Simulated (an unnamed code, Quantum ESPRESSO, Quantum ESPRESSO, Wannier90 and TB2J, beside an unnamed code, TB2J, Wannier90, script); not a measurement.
## TB2J couplings of free-standing triangular Pd monolayer, spacing 3.069 A against the force theorem without a model

Aim: the exchange couplings of free-standing triangular Pd monolayer, spacing 3.069 A from a Wannier model by TB2J, checked against a sum over the plane-wave states themselves.

Calculated with Quantum ESPRESSO, Wannier90 and TB2J, beside the unnamed code; PBEsol, plane waves, collinear spins.

In doubt: a PseudoDojo file used here is known to give poor structures and forces, which bears on pressures, cells, forces and phonons.

**1. Set-up**

The cell holds 1 atom: 1 Pd. Its edges and angles: a = 3.069 Å, b = 3.069 Å, c = 14.000 Å, α = 90.0°, β = 90.0°, γ = 120.0°. model lattice. Vacuum lies along c.

 

**2. Self-consistent run**

Isotropic couplings come from the two spin channels of a collinear state, so this run has no spin–orbit coupling. It also sets the energy scale for the windows.

Starting order: parallel moments.

File scf.in:

```
&control
  calculation = 'scf', prefix = 'w', outdir = './tmp', pseudo_dir = './pseudo'
/
&system
  ibrav = 0, nat = 1, ntyp = 1
  ecutwfc = 70
  occupations = 'smearing', smearing = 'fd', degauss = 0.003675
  nbnd = 16
  nspin = 2
  starting_magnetization(1) = 0.050
/
&electrons
  conv_thr = 1e-09, mixing_beta = 0.4, mixing_mode = 'plain', electron_maxstep = 100
/
CELL_PARAMETERS angstrom
 3.06900000 0.00000000 0.00000000
 -1.53450000 2.65783200 0.00000000
 0.00000000 0.00000000 14.00000000
ATOMIC_SPECIES
 Pd 1.0 Pd.upf
ATOMIC_POSITIONS crystal
 Pd 0.00000000 0.00000000 0.50000000
K_POINTS automatic
 8 8 1 0 0 0
```

Started as:

```sh
> OMP_NUM_THREADS=1 mpirun -n 4 pw.x -nk 4 -in scf.in > scf.out
```

Numbers of over 12 decimals in the logs are rounded to 6 here.

Log:

```text
[excerpt: banner, timings and solver notes left out]
Program PWSCF v.7.5 starts
     bravais-lattice index     =            0
     lattice parameter (alat)  =       5.7996  a.u.
     unit-cell volume          =     770.6356 (a.u.)^3
     number of atoms/cell      =            1
     number of atomic types    =            1
     number of electrons       =        18.00
     number of Kohn-Sham states=           16
     kinetic-energy cutoff     =      70.0000  Ry
     charge density cutoff     =     280.0000  Ry
     scf convergence threshold =      1.0E-09
     mixing beta               =       0.4000
     number of iterations used =            8  plain     mixing
     Exchange-correlation= PBESOL
                           (   1   4  10   8   0   0   0)
     celldm(1)=   5.799569  celldm(2)=   0.000000  celldm(3)=   0.000000
     celldm(4)=   0.000000  celldm(5)=   0.000000  celldm(6)=   0.000000
     crystal axes: (cart. coord. in units of alat)
               a(1) = (   1.000000   0.000000   0.000000 )
               a(2) = (  -0.500000   0.866025   0.000000 )
               a(3) = (   0.000000   0.000000   4.561746 )
     reciprocal axes: (cart. coord. in units 2 pi/alat)
               b(1) = (  1.000000  0.577350 -0.000000 )
               b(2) = (  0.000000  1.154701  0.000000 )
               b(3) = (  0.000000 -0.000000  0.219214 )
     PseudoPot. # 1 for Pd read from file:
     ./pseudo/Pd.upf
     Pseudo is Norm-conserving + core correction, Zval = 18.0
     Generated using ONCVPSP code by D. R. Hamann
     atomic species   valence    mass     pseudopotential
     Pd               18.00     1.00000     Pd( 1.00)
     Starting magnetic structure
     atomic species   magnetization
     Pd              0.050
     24 Sym. Ops., with inversion, found
   Cartesian axes
     site n.     atom                  positions (alat units)
         1        Pd     tau(   1) = (   0.0000000   0.0000000   2.2808732  )
     number of k points=    10  Fermi-Dirac smearing, width (Ry)=  0.0037
                       cart. coord. in units 2pi/alat
        k(    1) = (   0.0000000   0.0000000   0.0000000), wk =   0.0156250
        k(    2) = (   0.0000000   0.1443376   0.0000000), wk =   0.0937500
        k(    3) = (   0.0000000   0.2886751   0.0000000), wk =   0.0937500
        k(    4) = (   0.0000000   0.4330127   0.0000000), wk =   0.0937500
        k(    5) = (   0.0000000  -0.5773503   0.0000000), wk =   0.0468750
        k(    6) = (   0.1250000   0.2165063   0.0000000), wk =   0.0937500
[... cut ...]
   -85.1901 -51.1007 -51.0421 -50.7313  -4.8219  -3.7945  -2.9111  -2.7713
    -2.4468  -1.1785   3.8414   5.5318   5.9809   7.1795   7.5041   9.5655
          k = 0.0000-0.5774 0.0000 (  7622 PWs)   bands (ev):
   -85.1890 -51.1142 -51.0455 -50.7297  -4.9335  -3.9355  -2.8085  -2.7585
    -2.1874   0.7159   3.0075   5.3440   7.3765   8.0930   8.3145   9.4171
          k = 0.1250 0.2165 0.0000 (  7611 PWs)   bands (ev):
   -85.1937 -51.0571 -51.0328 -50.7361  -4.5984  -4.0065  -3.2388  -3.1052
    -2.7519  -2.6800   1.6836   3.9477   5.1777   5.5837   8.7433   9.2871
          k = 0.1250 0.3608 0.0000 (  7615 PWs)   bands (ev):
   -85.1909 -51.0865 -51.0444 -50.7324  -4.4532  -3.6218  -3.5411  -2.8294
    -2.7715  -1.5473   3.2064   5.2437   6.5544   6.8157   7.7612  10.0841
          k = 0.1250 0.5052 0.0000 (  7633 PWs)   bands (ev):
   -85.1890 -51.1070 -51.0527 -50.7297  -4.6719  -3.8372  -2.9380  -2.8708
    -2.6277   0.5886   4.1094   5.0953   7.2249   8.0521   8.7583   8.9707
          k = 0.2500 0.4330 0.0000 (  7620 PWs)   bands (ev):
   -85.1890 -51.0971 -51.0627 -50.7297  -4.1591  -3.7000  -3.5433  -3.1058
    -2.7167   0.5227   4.9212   6.0660   6.9110   6.9866   8.1998   8.4642
          k = 0.2500 0.5774 0.0000 (  7630 PWs)   bands (ev):
   -85.1882 -51.0980 -51.0738 -50.7286  -4.1309  -3.6695  -3.3434  -3.2783
    -2.7660   2.9378   3.4668   6.1379   6.5455   8.1993   9.1339   9.2777
     the Fermi energy is    -2.6504 ev
!    total energy              =    -269.55939324 Ry
     estimated scf accuracy    <          1.9E-10 Ry
     smearing contrib. (-TS)   =      -0.00255345 Ry
     internal energy E=F+TS    =    -269.55683979 Ry
     The total energy is F=E-TS. E is the sum of the following terms:
     one-electron contribution =    -600.02713070 Ry
     hartree contribution      =     298.43373102 Ry
     xc contribution           =     -40.73696552 Ry
     ewald contribution        =      72.77352541 Ry
     total magnetization       =     0.49 Bohr mag/cell
     absolute magnetization    =     0.50 Bohr mag/cell
     convergence has been achieved in  12 iterations
     XML data file, charge density, pseudopotentials, collected wavefunctions
     Called by init_run:
     Called by electrons:
     Called by c_bands:
     Called by *egterg:
     Called by h_psi:
                                        0.00s GPU  (     219 calls)
     General routines
     Parallel routines
=------------------------------------------------------------------------------=
   JOB DONE.
=------------------------------------------------------------------------------=
=------------------------------------------------------------------------------=
   JOB DONE.
=------------------------------------------------------------------------------=
```

Wall time 10 s (4 MPI ranks of Intel Xeon Platinum 8488C (Sapphire Rapids), shared host); 40 s of CPU time.

This step gave:

* Fermi energy: -2.650 eV
* magnetization: 0.49 μB
* absolute magnetization: 0.5 μB

Spin moment in the sphere by atom:

```csv
atom,spin moment in the sphere (μB)
Pd1,0.476
```

The run ends ferromagnetic, in the typed pattern.

**3. Non-self-consistent run**

This interface needs every point of a uniform mesh, without symmetry, and many empty states for the outer window.

File nscf.in:

```
&control
  calculation = 'nscf', prefix = 'w', outdir = './tmp', pseudo_dir = './pseudo', verbosity = 'low'
/
&system
  ibrav = 0, nat = 1, ntyp = 1
  ecutwfc = 70
  occupations = 'smearing', smearing = 'fd', degauss = 0.003675
  nbnd = 45
  nspin = 2
  starting_magnetization(1) = 0.050
  nosym = .true., noinv = .true.
/
&electrons
  conv_thr = 1e-09, mixing_beta = 0.4, mixing_mode = 'plain', electron_maxstep = 100, diago_full_acc = .true.
/
CELL_PARAMETERS angstrom
 3.06900000 0.00000000 0.00000000
 -1.53450000 2.65783200 0.00000000
 0.00000000 0.00000000 14.00000000
ATOMIC_SPECIES
 Pd 1.0 Pd.upf
ATOMIC_POSITIONS crystal
 Pd 0.00000000 0.00000000 0.50000000
K_POINTS crystal
25
 0.0000000000 0.0000000000 0.0000000000 0.04000000
 0.0000000000 0.2000000000 0.0000000000 0.04000000
 0.0000000000 0.4000000000 0.0000000000 0.04000000
 ... (the rest of the uniform mesh)
```

Started as:

```sh
> OMP_NUM_THREADS=1 mpirun -n 4 pw.x -nk 4 -in nscf.in > nscf.out
```

Log:

```text
[excerpt: banner, timings and solver notes left out]
[banner, memory and clock lines left out]
     bravais-lattice index     =            0
     lattice parameter (alat)  =       5.7996  a.u.
     unit-cell volume          =     770.6356 (a.u.)^3
     number of atoms/cell      =            1
     number of atomic types    =            1
     number of electrons       =        18.00
     number of Kohn-Sham states=           45
     kinetic-energy cutoff     =      70.0000  Ry
     charge density cutoff     =     280.0000  Ry
[...]
-2.7627  -1.1899   3.4603   5.4671   6.7898   7.0376   8.1195   8.8902
    10.3360  10.6943  12.1420  12.2774  13.9645  13.9804  15.3141  15.3244
    15.4096  15.4871  15.7140  16.1225  18.8015  18.8423  19.0345  19.2037
    20.4478  21.9274  22.4025  22.6346  23.4836  23.7866  23.8908  24.6268
    24.8642  25.3569  26.6136  26.8747  27.7415
     the Fermi energy is    -2.6467 ev
     (compare with:    -2.6504 eV, computed in scf)
     XML data file, pseudopotentials, collected wavefunctions
                                        0.00s GPU  (     661 calls)
                                        0.00s GPU  (     661 calls)
```

Wall time 43 s (4 MPI ranks); 2.8 min of CPU time.

**4. The interface to Wannier90, spin up**

Overlaps and projections are written for Wannier90; the same call with spin_component = 'down' serves the other channel.

File pw2wan.in:

```
&inputpp
  outdir = './tmp', prefix = 'w', seedname = 'w_up'
  write_mmn = .true., write_amn = .true., spin_component = 'up'
/
```

Started as:

```sh
> OMP_NUM_THREADS=1 mpirun -n 4 pw2wannier90.x -in pw2wan.in > pw2wannier90_up.out
```

Log:

```text
[excerpt: banner, timings and solver notes left out]
[banner, memory and clock lines left out]
     Reading nscf_save data
     ./tmp/w.save/
     IMPORTANT: XC functional enforced from input :
     Exchange-correlation= PBESOL
                           (   1   4  10   8   0   0   0)
     Any further DFT definition will be discarded
     Please, verify this is what you really want
     Reading collected, re-writing distributed wavefunctions
      Spin CASE ( up )
  Wannier mode is: standalone
  -----------------
  *** Reading nnkp
  -----------------
[...]
[... cut ...]
    0.000000    0.000000    2.280873  2  4  1    1.000000
    0.000000    0.000000    2.280873  2  5  1    1.000000
  Reading data about k-point neighbours
  All neighbours are found
  Opening pp-files
  *** Compute  A projections
  Number of local k points =       50
  AMN calculated
  ---------------
  *** Compute  M
  ---------------
  Number of local k points =       50
  MMN calculated
  *** Orbital terms are not computed
  *** SHC terms are not computed
  ----------------
  *** Write bands
  ----------------
  *** Plot info is not printed
  *** Parity info is not printed
  ------------
  *** Stop pp
  ------------
     Internal routines:
     Internal routines:
```

It took 6 s on 4 MPI ranks; 23 s of CPU time.

**5. Subspace and localisation, spin up**

Wannier90 first disentangles the subspace, then fixes the gauge.

File w_up.win:

```
num_wann = 9
num_bands = 41
exclude_bands = 1-4
dis_win_max = 25.72
dis_froz_max = 0.35
dis_num_iter = 200
dis_conv_tol = 1e-7
dis_mix_ratio = 0.8
num_iter = 100
conv_tol = 1e-6
conv_window = 4
num_print_cycles = 50
guiding_centres = true
write_hr = true
write_xyz = true
begin projections
f=0.000000,0.000000,0.500000:s;p;d
end projections
begin unit_cell_cart
ang
 3.06900000 0.00000000 0.00000000
 -1.53450000 2.65783200 0.00000000
 0.00000000 0.00000000 14.00000000
end unit_cell_cart
begin atoms_frac
Pd 0.00000000 0.00000000 0.50000000
end atoms_frac
mp_grid = 5 5 1
begin kpoints
 0.0000000000 0.0000000000 0.0000000000
 0.0000000000 0.2000000000 0.0000000000
 0.0000000000 0.4000000000 0.0000000000
 ... (the rest of the uniform mesh)
end kpoints
```

Started as:

```sh
> OMP_NUM_THREADS=1 mpirun -n 4 wannier90.x w_up > wannier90_up.out
```

Log:

```text
[excerpt: banners, tables of k-points and intermediate centres left out]
                                    SYSTEM
                                    ------
                              Lattice Vectors (Ang)
                    a_1     3.069000   0.000000   0.000000
                    a_2    -1.534500   2.657832   0.000000
                    a_3     0.000000   0.000000  14.000000
                   Unit Cell Volume:     114.19641  (Ang^3)
                        Reciprocal-Space Vectors (Ang^-1)
                    b_1     2.047307   1.182013  -0.000000
[...]
 All done: wannier90 exiting
```

Numbers from this step:

| Quantity | Value |
| --- | --- |
| gauge-invariant spread | 7.968 Å² |
| diagonal spread | 0.5670 Å² |
| off-diagonal spread | 6.733 Å² |
| total spread | 15.27 Å² |

Interpolated by postw90 (geninterp) along a path through the zone, the model misses the run's bands near the Fermi energy by 76 meV r.m.s. (441 meV at most).

**6. Wannier90, spin down**

w_dn.win is the same file as w_up.win; the overlaps are those of the other spin channel.

Started as:

```sh
> OMP_NUM_THREADS=1 mpirun -n 4 wannier90.x w_dn > wannier90_dn.out
```

Log:

```text
[excerpt: banners, tables of k-points and intermediate centres left out]
                                    SYSTEM
                                    ------
                              Lattice Vectors (Ang)
                    a_1     3.069000   0.000000   0.000000
                    a_2    -1.534500   2.657832   0.000000
                    a_3     0.000000   0.000000  14.000000
                   Unit Cell Volume:     114.19641  (Ang^3)
                        Reciprocal-Space Vectors (Ang^-1)
                    b_1     2.047307   1.182013  -0.000000
[...]
 All done: wannier90 exiting
```

This step gave:

```yaml
gauge_invariant_spread: 8.106 Å²
diagonal_spread: 0.008480 Å²
off_diagonal_spread: 2.480 Å²
total_spread: 10.59 Å²
```

Interpolated by postw90 (geninterp) along a path through the zone, the model misses the run's bands near the Fermi energy by 8.6 meV r.m.s. (38 meV at most).

**7. Couplings by TB2J, mesh 9×9×1**

TB2J builds Green's functions from the two spin models and rotates the on-site exchange splitting of each magnetic atom.

Started as:

```sh
> OMP_NUM_THREADS=1 wann2J.py --posfile POSCAR --efermi -2.6504 --kmesh 9 9 1 --elements Pd --prefix_up w_up --prefix_down w_dn --emin -4.3 --nz 60 --rcut 8 --np 1 --output_path TB2J_results > tb2j.out
```

Log:

```text
TB2J version 0.9.22
Copyright (C) 2018-2026  TB2J group.
This software is distributed with the 2-Clause BSD License, without any warranty. For more details, see the LICENSE file delivered with this software.
Reading atomic structure from file ./POSCAR.
Reading Wannier90 hamiltonian: spin up.
Reading Wannier90 hamiltonian: spin down.
Starting to calculate exchange.
Using CPU for calculation.
starting to prepare eigenvalues and eigenvectors for 81 k-points...
Finished preparing eigenvalues and eigenvectors.
starting to prepare eigenvalues and eigenvectors for 81 k-points...
Finished preparing eigenvalues and eigenvectors.
A gap is found at -6.760809, set emin to it.
Green's function Calculation started.
All calculation finished. The results are in TB2J_results directory.
```

exchange.out, its first lines:

```text
==========================================================================================
Information:
Exchange parameters generated by TB2J 0.9.22
 Input from collinear Wannier90 data.
 Tight binding data from ./.
 Prefix of wannier function files:w_up and w_dn.
Warning: Please check if the noise level of Wannier function Hamiltonian to make sure it is much smaller than the exchange values.

Wannier90 WS interpolation: global ndegen Wigner-Seitz weights (scheme 1).

==========================================================================================
Cell (Angstrom):
3.06900000  0.00000000  0.00000000
-1.53450000  2.65783200  0.00000000
0.00000000  0.00000000  14.00000000

==========================================================================================
Atoms:
(Note: charge and magmoms only count the wannier functions.)
Atom number        x             y             z       w_charge  w_magmom
Pd1             0.00000000    0.00000000    7.00000000    8.9069   -0.5273
Total                                                     8.9069   -0.5273

==========================================================================================
Orbitals used in decomposition:
The name of the orbitals for the decomposition:
Pd1 : ['orb_1', 'orb_2', 'orb_3', 'orb_4', 'orb_5', 'orb_6', 'orb_7', 'orb_8', 'orb_9']

==========================================================================================
Exchange:
    i      j          R        J_iso(meV)          vector          distance(A)
----------------------------------------------------------------------------------------
   Pd1   Pd1   ( -1,   0,   0) 19.8622   (-3.069,  0.000,  0.000)  3.069
J_iso: 19.8622
Combined J tensor (meV) [J = Jiso*I + DMI_antisymmetric + Jani_symmetric]:
[[19.862  0.     0.   ]
 [ 0.    19.862  0.   ]
 [ 0.     0.    19.862]]
----------------------------------------------------------------------------------------
   Pd1   Pd1   (  1,   0,   0) 19.8622   ( 3.069,  0.000,  0.000)  3.069
J_iso: 19.8622
Combined J tensor (meV) [J = Jiso*I + DMI_antisymmetric + Jani_symmetric]:
[[19.862  0.     0.   ]
 [ 0.    19.862  0.   ]
 [ 0.     0.    19.862]]
----------------------------------------------------------------------------------------
   Pd1   Pd1   ( -1,  -1,   0) -20.4019   (-1.534, -2.658,  0.000)  3.069
J_iso: -20.4019
Combined J tensor (meV) [J = Jiso*I + DMI_antisymmetric + Jani_symmetric]:
[[-20.402   0.      0.   ]
 [  0.    -20.402   0.   ]
 [  0.      0.    -20.402]]
----------------------------------------------------------------------------------------
   Pd1   Pd1   (  0,  -1,   0) 23.5097   ( 1.534, -2.658,  0.000)  3.069
J_iso: 23.5097
Combined J tensor (meV) [J = Jiso*I + DMI_antisymmetric + Jani_symmetric]:
[[23.51  0.    0.  ]
 [ 0.   23.51  0.  ]
 [ 0.    0.   23.51]]
----------------------------------------------------------------------------------------
```

**8. Results**

* exchange couplings: none taken

The Wannier model misses the run's bands near the Fermi energy by more than the limits of 50 meV r.m.s. or 400 meV, so its couplings aren't taken.

[Logs and program files are shortened in this print: banners, set-up blocks, solver, clock and traceback lines can be left out without a mark of their own.]

[Logs are printed without paths, hosts, clocks, repeated set-up lines and the standing remarks that a program may print on its own settings, such as how far it seeks lower states.]

[Hosts, paths, dates, database ids (printed as entryN), source tags and the programs' standing remarks are cut or masked in the printed files.]

[Where a cell is said to come from a database of computed structures, the database is the Materials Project.]

[Lattice constants of own cells that a recipe calls measured were typed without a cited source.]
